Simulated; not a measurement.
# The potential step between two gates: honeycomb SnTe bilayer, AB

Two oppositely charged gates put a neutral stack in a displacement field D. The voltage between them is D/ε₀ times an electrical distance, shorter than the real one because the stack screens.

How it was computed: unnamed code, plane waves with PAW datasets (the program's set soft_2), PBE-D3(BJ); isolated slab, charged sheets 6 Å from the outer atoms behind model barriers, atoms held. Voltages count from the uncharged case.

```tsv
run	D/ε₀ (V/nm)	step in an electron's potential, upper less lower gate (eV)
run 1	0.000	0.000
run 2	0.543	0.510
run 3	1.086	1.021
run 4	2.171	2.044
run 5	4.343	?
```

Q: Estimate the withheld value from the rows shown.

A least-squares line through the 4 rows shown has slope 0.9416 and intercept −0.0008; no row lies more than 0.001 eV off it. The size of the slope, 0.942 nm, is the electrical distance; the sheets are 1.808 nm apart, and screening reaches beyond the outer atoms. At 4.343 it gives 0.9416 × 4.343 + (−0.0008) = 4.089 eV, beyond the rows fitted. Rounding and scatter of the rows alone allow about ±0.003 eV there.

The run itself gives 4.093 eV: a miss of +0.004 eV, or 0.1 % of the value. Screening stays linear to within 1 % over this range.

**Limits.** The gates are model sheets, not atoms. Spin-orbit coupling is left out, which changes the bands of elements this heavy.

Measured cost of this study's runs, whether or not they are used above (PBE-D3(BJ), SnTe, 4 atoms, cutoff 420 eV), all on 4 threads of Arm Neoverse V1, shared host:

| run | k-mesh | runs | wall time |
| --- | --- | --- | --- |
| cell relaxation | 12×12×1 | 1 | 1.8 min |
| SCF, bands and DOS | 42×42×1 | 3 | 3 to 3.4 min each |
| SCF and bands | 42×42×1 | 2 | 3.2 to 3.3 min each |

[Logs are printed without paths, hosts, clocks, repeated set-up lines and the standing remarks that a program may print on its own settings, such as how far it seeks lower states.]
